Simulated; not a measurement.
# Simulated STM of Cu(111)-(√3×√3)R30°-P, fcc site

What would an STM show on Cu(111)-(√3×√3)R30°-P, fcc site at several biases?

Program: an electronic-structure code. Level of theory: plane-wave DFT, LDA, built-in PAW, in the first sound run; inputs show where later runs differ. Results are calculated unless marked as measured.

Report form: the programs' logs are mostly left out.

**1. Starting point**

The cell holds 13 atoms: 12 Cu and 1 P. Cell: a = 4.421 Å, b = 4.421 Å, c = 25.194 Å, α = 90.0°, β = 90.0°, γ = 60.0°. Vacuum lies along c.

**2. Relaxation**

The structure is relaxed first, because levels and dipoles at a surface follow the positions of the outer atoms.

Input file input.yaml:

```yaml
crystal:
  lattice:
    - [4.4213289857, 0.0, 0.0]
    - [2.2106644929, 3.8289832201, 0.0]
    - [0.0, 0.0, 25.1939832337]
  atoms:
    - { symbol: Cu, position: [0.0, 0.0, 0.3373821409] }
    - { symbol: Cu, position: [0.33333333, 0.33333333, 0.3373821409] }
    - { symbol: Cu, position: [0.66666667, 0.66666667, 0.3373821409] }
    - { symbol: Cu, position: [0.0, 0.66666667, 0.42010961] }
    - { symbol: Cu, position: [0.33333333, 0.0, 0.42010961] }
    - { symbol: Cu, position: [0.66666667, 0.33333333, 0.42010961] }
    - { symbol: Cu, position: [0.0, 0.33333333, 0.5028370792] }
    - { symbol: Cu, position: [0.33333333, 0.66666667, 0.5028370792] }
    - { symbol: Cu, position: [0.66666667, 0.0, 0.5028370792] }
    - { symbol: Cu, position: [0.0, 0.0, 0.5855645484] }
    - { symbol: Cu, position: [0.33333333, 0.33333333, 0.5855645484] }
    - { symbol: Cu, position: [0.66666667, 0.66666667, 0.5855645484] }
    - { symbol: P, position: [0.3333333333, 1.0, 0.6626178591] }
kpoints:
  mp_grid: { grid: [7, 7, 1] }
hamiltonian:
  xc: lda
scf:
  occupations: { method: fermi_dirac, width: 0.1 }
  convergence: { dr2_threshold: 1.0e-08 }
efield:
  axis: 3
  dipole_correction: true
  ramp_position: 0.97
  ramp_width: 0.06
relax:
  f_tol: 0.015
  max_steps: 90
  constraints: [{ sites: [0, 1, 2, 3, 4, 5] }]
output:
  write_potential: true
  write_density: true
  volumetric_format: npy
```

Started as:

```console
dft run input.yaml --threads 4 --pin off --max-ram 6144MiB --backend cpu --events-out ev --progress --plain --runs-dir out
```

It took 72 s on 4 threads of Intel Xeon at 2.60GHz (Ice Lake), shared host; peak memory 1.6 GiB; 4.5 min of CPU time.

Step by step:

```csv
step,energy less that of the first step (eV),largest force component (eV/Å)
1,0.0000,2.9678
2,-0.4513,2.0675
3,-0.6987,0.3268
4,-0.7990,0.2476
5,-0.8184,0.1256
6,-0.8190,0.0489
7,-0.8194,0.0016
```

Forces are held to the 6 operations that the run works with; a distortion that breaks them can't arise in this run.

The atoms that moved most (Å):

```csv
atom,dx,dy,dz,length
P13,0.000,0.000,-0.635,0.635
Cu11,0.050,0.086,-0.188,0.213
Cu12,0.050,-0.086,-0.188,0.213
Cu10,-0.099,0.000,-0.188,0.213
Cu9,-0.011,0.000,-0.109,0.109
Cu8,0.006,0.010,-0.109,0.109
Cu7,0.006,-0.010,-0.109,0.109
```

The relaxed structure:

```cif
data_structure
_symmetry_space_group_name_H-M 'P 1'
_symmetry_Int_Tables_number 1
_cell_length_a 4.4213
_cell_length_b 4.4213
_cell_length_c 25.1940
_cell_angle_alpha 90.000
_cell_angle_beta 90.000
_cell_angle_gamma 60.000
_cell_volume 426.51
loop_
_atom_site_label
_atom_site_type_symbol
_atom_site_fract_x
_atom_site_fract_y
_atom_site_fract_z
_atom_site_occupancy
Cu1 Cu 0.00000 0.00000 0.33738 1
Cu2 Cu 0.33333 0.33333 0.33738 1
Cu3 Cu 0.66667 0.66667 0.33738 1
Cu4 Cu 0.00000 0.66667 0.42011 1
Cu5 Cu 0.33333 0.00000 0.42011 1
Cu6 Cu 0.66667 0.33333 0.42011 1
Cu7 Cu 0.00251 0.33082 0.49852 1
Cu8 Cu 0.33333 0.66918 0.49852 1
Cu9 Cu 0.66415 0.00000 0.49852 1
Cu10 Cu 0.97753 0.00000 0.57809 1
Cu11 Cu 0.33333 0.35581 0.57809 1
Cu12 Cu 0.68914 0.64419 0.57809 1
P13 P 0.33333 0.00000 0.63741 1
```

Numbers from this step:

| Quantity | Value |
| --- | --- |
| energy at zero smearing | -79390.8028 eV |
| work function, upper face | 5.556 eV |
| work function, lower face | 5.121 eV |
| dipole along the normal | -0.04068 e·Å |
| step between the vacuum levels | 0.4348 eV |

The relaxation took 7 steps and lowered the energy by 0.82 eV; the largest force on the free atoms ends at 0.0016 eV/Å.

The work function of the upper face is 5.56 eV.

**3. Images and spectra**

This step: plane-wave DFT, LDA, built-in PAW; Tersoff-Hamann images.

In the Tersoff-Hamann model the current follows the density of the states between the Fermi level and the bias, at the tip's place. That density is a faint tail, so the mesh is dense, empty bands are added and converged tightly, and narrow windows give the spectrum.

Input file input.yaml:

```yaml
crystal:
  lattice:
    - [4.4213289857, 0.0, 0.0]
    - [2.2106644929, 3.8289832201, 0.0]
    - [0.0, 0.0, 25.1939832337]
  atoms:
    - { symbol: Cu, position: [1.7e-09, 0.0, 0.3373821409] }
    - { symbol: Cu, position: [0.3333333333, 0.3333333317, 0.3373821409] }
    - { symbol: Cu, position: [0.666666665, 0.6666666683, 0.3373821409] }
    - { symbol: Cu, position: [0.0, 0.6666666667, 0.42010961] }
    - { symbol: Cu, position: [0.3333333333, 0.0, 0.42010961] }
    - { symbol: Cu, position: [0.6666666667, 0.3333333333, 0.42010961] }
    - { symbol: Cu, position: [0.0025128353, 0.330820498, 0.4985241819] }
    - { symbol: Cu, position: [0.3333333333, 0.669179502, 0.4985241819] }
    - { symbol: Cu, position: [0.6641538314, 0.0, 0.4985241819] }
    - { symbol: Cu, position: [-0.0224746808, 0.0, 0.5780876726] }
    - { symbol: Cu, position: [0.3333333333, 0.3558080142, 0.5780876726] }
    - { symbol: Cu, position: [0.6891413475, 0.6441919858, 0.5780876726] }
    - { symbol: P, position: [0.3333333333, 1.0, 0.6374144244] }
kpoints:
  mp_grid: { grid: [18, 18, 1] }
hamiltonian:
  xc: lda
scf:
  occupations: { method: fermi_dirac, width: 0.05 }
  convergence: { dr2_threshold: 1.0e-09 }
  n_extra_bands: 26
efield:
  axis: 3
  dipole_correction: true
  ramp_position: 0.97
  ramp_width: 0.06
output:
  band_densities:
    - { e_range: [-0.1, 0] }
    - { e_range: [-0.5, 0] }
    - { e_range: [-1.0, 0] }
    - { e_range: [0, 0.1] }
    - { e_range: [0, 0.5] }
    - { e_range: [0, 1.0] }
    - { e_range: [-2.0, -1.8] }
    - { e_range: [-1.8, -1.6] }
    - { e_range: [-1.6, -1.4] }
    - { e_range: [-1.4, -1.2] }
    - { e_range: [-1.2, -1.0] }
    - { e_range: [-1.0, -0.8] }
    - { e_range: [-0.8, -0.6] }
    - { e_range: [-0.6, -0.4] }
    - { e_range: [-0.4, -0.2] }
    - { e_range: [-0.2, 0.0] }
    - { e_range: [0.0, 0.2] }
    - { e_range: [0.2, 0.4] }
    - { e_range: [0.4, 0.6] }
    - { e_range: [0.6, 0.8] }
    - { e_range: [0.8, 1.0] }
    - { e_range: [1.0, 1.2] }
    - { e_range: [1.2, 1.4] }
    - { e_range: [1.4, 1.6] }
    - { e_range: [1.6, 1.8] }
    - { e_range: [1.8, 2.0] }
  band_residual_tolerance: 0.0001
  dos: { projected: true, e_range: [-5, 4] }
  write_potential: true
  write_density: true
  volumetric_format: npy
```

Elapsed: 76 s, on 4 threads; peak memory 3.1 GiB; 4.9 min of CPU time.

This step gave:

| Quantity | Value |
| --- | --- |
| energy at zero smearing | -79390.8051 eV |
| work function, upper face | 5.550 eV |
| work function, lower face | 5.111 eV |
| dipole along the normal | -0.04100 e·Å |
| decay constant at -0.1 V | 1.254 Å⁻¹ |
| decay constant at -0.5 V | 1.296 Å⁻¹ |
| decay constant at -1 V | 1.325 Å⁻¹ |
| decay constant at +0.1 V | 1.196 Å⁻¹ |
| decay constant at +0.5 V | 1.252 Å⁻¹ |
| decay constant at +1 V | 1.252 Å⁻¹ |
| step between the vacuum levels | 0.4382 eV |

Tip height over the top atom over a1 and a2. Constant current at the density 6.428e-08 e/Å^3, sample bias +0.1 V.

Values in Å, 12 rows by 16 columns, each cell a mean:
```
4.99 5.01 5.03 5.05 5.06 5.07 5.07 5.07 5.05 5.04 5.02 5.00 4.98 4.97 4.97 4.98
4.98 4.99 5.01 5.03 5.05 5.06 5.06 5.06 5.05 5.04 5.02 5.00 4.98 4.97 4.96 4.97
4.96 4.97 4.99 5.01 5.02 5.03 5.04 5.04 5.04 5.03 5.02 5.00 4.99 4.97 4.96 4.96
4.95 4.96 4.97 4.98 5.00 5.01 5.02 5.02 5.02 5.02 5.01 5.00 4.98 4.97 4.96 4.95
4.95 4.96 4.96 4.97 4.97 4.98 4.99 4.99 5.00 5.00 4.99 4.99 4.98 4.97 4.96 4.96
4.96 4.96 4.97 4.97 4.97 4.97 4.97 4.97 4.97 4.98 4.97 4.97 4.97 4.97 4.97 4.97
4.98 4.98 4.98 4.98 4.98 4.97 4.97 4.97 4.96 4.96 4.96 4.96 4.96 4.97 4.97 4.98
5.00 5.00 5.01 5.00 5.00 4.99 4.98 4.97 4.96 4.96 4.95 4.95 4.96 4.97 4.98 4.99
5.01 5.02 5.03 5.03 5.03 5.02 5.01 4.99 4.98 4.97 4.96 4.95 4.96 4.97 4.98 5.00
5.02 5.03 5.04 5.05 5.05 5.05 5.04 5.02 5.00 4.98 4.97 4.96 4.96 4.97 4.98 5.00
5.02 5.04 5.05 5.06 5.07 5.07 5.06 5.04 5.03 5.01 4.99 4.97 4.97 4.97 4.98 5.00
5.01 5.03 5.05 5.06 5.07 5.07 5.07 5.06 5.04 5.02 5.00 4.99 4.97 4.97 4.97 4.99
```
Columns: a1 from 0 to 0.967; rows upwards: a2 from 0 to 0.967.

Tip height over the top atom over a1 and a2. Constant current at the density 7.224e-05 e/Å^3, sample bias +0.5 V.

Ten even steps from '0' (2.60 Å) to '9' (3.31 Å), each cell a mean:
```
456778899999999988765443222233
345677889999999988766543221123
334567788999999988776543221112
223456677888888888776544321111
112345567778888887766544321100
001233456667777777666543321000
000122344556666666665543321000
000011233445555555555443221100
000001122333444444444333221100
111111112222333333333322221111
222222222222222222222222222222
333333332222111111111111122222
344444443332211100000011122233
455555555443322110000001122334
556666666655433211000000123344
566777777766554322100000123345
667778888777665443210000123445
677888888888776554321111123445
677888999998887665432211123345
667889999999988776543221122345
567889999999998877654322122345
567788999999999887665432222234
```
Columns: a1 from 0 to 0.967; rows upwards: a2 from 0 to 0.967.

Tip height over the top atom over a1 and a2. Constant current at the density 8.443e-05 e/Å^3, sample bias -1 V.

Ten even steps from '_' (2.62 Å) to '@' (3.29 Å), each cell a mean:
```
==++**####%%%%@@@@@@@@@@@@@@@@@@%%####**++==----::::..::::--
--==++**####%%%%@@@@@@@@@@@@@@@@%%%%##****++==--::::....::--
----==++**####%%%%@@@@@@@@@@@@@@%%%%####**++==--::::......::
::::--==++****####%%%%%%%%%%%%%%%%%%####**++==----::........
....::--==++++**######%%%%%%%%%%%%####****++====--::..______
____..::----==++++****##############******++==----::..______
______..::::--====++++****************++++++==----::..______
________....::----====++++++++++++++++++======--::::....____
__________....::::::----==================------::::....____
..................::::::::------------------::::::::........
::::::::::::::::::::::::::::::::::::::::::::::::::::......::
----------------::::::::..........................::::::::::
--==============------::::......____________......::::::----
==++++++++++++++++====----::::....____________....::::----==
++++**************++++++==----::....____________..::::--====
++****############******++++==--::::..__________..::----==++
****######%%%%%%%%######****++====--::..________..::--====++
**####%%%%%%%%%%%%%%%%%%####**++++==--::..........::--====++
**####%%%%%%@@@@@@@@@@%%%%%%##****++==--::........::----==++
****##%%%%@@@@@@@@@@@@@@@@%%%%####**++==--::::....::::--==++
++**##%%%%@@@@@@@@@@@@@@@@@@%%%%####**++==--::::..::::--====
++**####%%%%@@@@@@@@@@@@@@@@@@%%%%##****++==--::::::::::--==
```
Columns: a1 from 0 to 0.967; rows upwards: a2 from 0 to 0.967.

Tip height over the top atom over a1 and a2. Constant current at the density 4.221e-07 e/Å^3, sample bias -1 V.

Values in Å, 12 rows by 16 columns, each cell a mean:
```
4.99 5.02 5.06 5.09 5.11 5.12 5.12 5.11 5.09 5.06 5.03 4.99 4.96 4.94 4.94 4.96
4.96 4.99 5.02 5.05 5.08 5.10 5.10 5.10 5.09 5.07 5.04 5.00 4.97 4.94 4.93 4.94
4.93 4.95 4.98 5.01 5.04 5.06 5.07 5.07 5.07 5.05 5.03 5.00 4.97 4.95 4.93 4.92
4.91 4.92 4.94 4.97 4.99 5.01 5.03 5.04 5.04 5.03 5.01 4.99 4.97 4.94 4.92 4.91
4.91 4.92 4.92 4.94 4.95 4.97 4.98 4.99 4.99 4.99 4.98 4.97 4.96 4.94 4.93 4.92
4.93 4.93 4.93 4.94 4.94 4.94 4.95 4.95 4.95 4.95 4.95 4.95 4.95 4.94 4.94 4.93
4.96 4.97 4.97 4.97 4.96 4.95 4.94 4.93 4.93 4.92 4.92 4.93 4.93 4.94 4.95 4.96
4.99 5.00 5.01 5.01 5.00 4.99 4.97 4.95 4.93 4.92 4.91 4.91 4.92 4.94 4.96 4.98
5.02 5.04 5.05 5.05 5.05 5.04 5.01 4.99 4.96 4.94 4.92 4.91 4.92 4.94 4.97 4.99
5.03 5.06 5.08 5.09 5.09 5.08 5.06 5.03 5.00 4.97 4.94 4.93 4.93 4.94 4.97 5.00
5.03 5.06 5.09 5.11 5.11 5.11 5.10 5.08 5.04 5.01 4.98 4.95 4.94 4.94 4.96 4.99
5.01 5.05 5.08 5.11 5.12 5.12 5.12 5.10 5.07 5.04 5.01 4.97 4.95 4.94 4.95 4.98
```
Columns: a1 from 0 to 0.967; rows upwards: a2 from 0 to 0.967.

Density over a1 and a2. Constant height 5 Å over the top atom, sample bias -0.1 V.

Ten even steps from '_' (3.34 × 1e-8 e/Å³) to '@' (5.21 × 1e-8 e/Å³), each cell a mean:
```
::--==++**####%%@@@@@@@@@@@@%%%%##**++==--::::............::
::::--==++**####%%@@@@@@@@@@%%%%##**++====--::......____....
..::::--==++****##%%%%%%%%%%%%%%##****++==--::::....______..
__....::--====++****####%%%%######**++++==--::::....________
____....::----==++++****######******++====--::::....________
______....::::----==++++++++**++++++++==----::::....________
__________....::::----================------::::....________
____________......::::------------------::::::......________
______________........::::::::::::::::::::::........________
________________....................................________
____________............................................____
........................__________________________..........
::::::::::::::::::........________________________..........
::----------------::::::......____________________......::::
----==============------::::....__________________......::::
--====++++++++++++++====----::....________________....::::--
====++++************++++====--::::....____________....::::--
==++++**##############****++==----::....__________....::::--
==++****####%%%%%%%%%%####**++====--::....________....::::--
==++++**##%%%%@@@@@@@@%%%%##****++==--::......____......::--
--==++**##%%%%@@@@@@@@@@@@%%##****++==--::..............::--
--==++**####%%@@@@@@@@@@@@@@%%##**++==----::..............::
```
Columns: a1 from 0 to 0.967; rows upwards: a2 from 0 to 0.967.

The local density of states 4 A over the top atom by energy, zero at the Fermi level; values in e/(Å³ eV):

```csv
energy (eV),mean over the cell,over P (atom 13),over Cu (atom 10)
-1.90,1.7e-6,4.1e-6,1.6e-6
-1.70,1.6e-6,3.1e-6,1.5e-6
-1.50,1.3e-6,2.9e-6,1.3e-6
-1.30,2.3e-6,5.6e-6,2.2e-6
-1.10,3.1e-6,5.2e-6,3.0e-6
-0.90,3.1e-6,5.4e-6,3.1e-6
-0.70,4.8e-6,1.0e-5,4.6e-6
-0.50,2.6e-6,4.9e-6,2.6e-6
-0.30,1.4e-5,2.3e-5,1.4e-5
-0.10,5.0e-6,9.2e-6,5.0e-6
-0.05,4.8e-6,7.8e-6,4.8e-6
0.05,7.0e-6,1.0e-5,7.0e-6
0.10,1.2e-5,1.9e-5,1.2e-5
0.30,1.5e-5,2.9e-5,1.5e-5
0.50,4.7e-6,7.2e-6,4.7e-6
0.70,5.8e-6,9.6e-6,5.8e-6
0.90,5.4e-6,1.2e-5,5.3e-6
1.10,8.2e-6,1.3e-5,8.2e-6
1.30,6.5e-6,1.1e-5,6.4e-6
1.50,1.3e-5,2.2e-5,1.2e-5
1.70,8.4e-6,1.3e-5,8.4e-6
1.90,4.2e-6,4.9e-6,4.3e-6
```

States from -1 to 0 eV. Table of planar mean of the window's density by height over the top atom:

```csv
height over the top atom (Å),planar mean of the window's density (e/Å³)
1.50,0.00434
1.75,0.00230
2.00,0.00120
2.25,6.2e-4
2.50,3.2e-4
2.75,1.6e-4
3.00,8.4e-5
3.25,4.3e-5
3.50,2.2e-5
3.75,1.2e-5
4.00,5.9e-6
4.25,3.1e-6
4.50,1.6e-6
4.75,8.2e-7
5.00,4.2e-7
5.25,2.2e-7
5.50,1.1e-7
5.75,5.9e-8
6.00,3.1e-8
6.25,1.6e-8
6.50,8.4e-9
6.75,4.4e-9
7.00,2.4e-9
7.25,1.3e-9
```

Projected DOS per atom over height of the atomic layer and energy from the Fermi level. Layers: Cu3 Cu3 Cu3 Cu3 P from below.

Values in states/eV, 22 rows by 5 columns, each cell a mean:
```
0.04 0.04 0.07 0.08 0.17
0.05 0.05 0.06 0.08 0.17
0.06 0.08 0.08 0.10 0.21
0.11 0.12 0.13 0.14 0.36
0.08 0.08 0.07 0.08 0.13
0.18 0.18 0.15 0.16 0.42
0.17 0.17 0.13 0.14 0.41
0.19 0.19 0.13 0.16 0.59
0.26 0.22 0.19 0.19 0.77
0.26 0.25 0.21 0.25 1.31
0.30 0.24 0.27 0.30 1.36
0.39 0.32 0.33 0.30 1.01
0.49 0.35 0.39 0.42 0.88
3.67 2.59 1.51 0.62 0.51
4.69 3.60 3.68 2.39 0.50
3.86 2.63 3.74 3.29 0.60
4.74 2.85 2.34 2.99 0.45
2.61 3.33 3.41 3.67 0.46
2.11 2.67 2.62 3.00 0.75
1.24 2.10 1.69 2.91 0.84
0.88 2.27 2.35 2.27 0.73
0.54 1.32 1.44 1.39 0.58
```
Columns: height of the atomic layer (Å) from 8.5 to 16.1 (not evenly spaced); rows upwards: energy from the Fermi level (eV) from -4.97 to 3.92.

Band density in the ca plane at fractional y = 0.000, with atoms of Cu and P within 0.2 Å of it.

Values in units of 1e-2 Å⁻³, 7 rows by 16 columns, each cell a mean:
```
0.1 0.8 0.1 0.1 0.1 0.1 0.3 2.9 0.2 0.1 0.0 0.0 0.0 0.0 0.0 0.0
0.1 0.1 0.1 0.1 0.1 0.6 0.1 0.1 0.1 0.1 0.0 0.0 0.0 0.0 0.0 0.0
0.1 0.1 0.1 0.1 0.1 1.3 0.1 0.1 0.4 0.3 0.0 0.0 0.0 0.0 0.0 0.0
0.1 0.1 0.1 0.3 0.1 0.1 0.1 0.2 1.1 0.9 0.1 0.0 0.0 0.0 0.0 0.0
0.1 0.1 0.1 1.6 0.1 0.1 0.0 0.1 0.4 0.5 0.1 0.0 0.0 0.0 0.0 0.0
0.1 0.1 0.1 0.3 0.1 0.1 0.1 0.3 1.1 0.9 0.1 0.0 0.0 0.0 0.0 0.0
0.1 1.4 0.1 0.1 0.1 0.1 0.1 2.8 0.5 0.4 0.0 0.0 0.0 0.0 0.0 0.0
```
Columns run along c (16.0 Å, from fractional 0.29 to 0.93 of the cell), rows up along a (4.4 Å). Atoms in or near the plane, at fractional coordinates: Cu at (0.34, 0.00), Cu at (0.42, 0.33), Cu at (0.50, 0.66), Cu at (0.58, 0.98), P at (0.64, 0.33).

(Part 1 of 2 ends here.)

[Logs are printed without paths, hosts, clocks, repeated set-up lines and the standing remarks that a program may print on its own settings, such as how far it seeks lower states.]

[Hosts, paths, dates, database ids (printed as entryN), source tags and the programs' standing remarks are cut or masked in the printed files.]
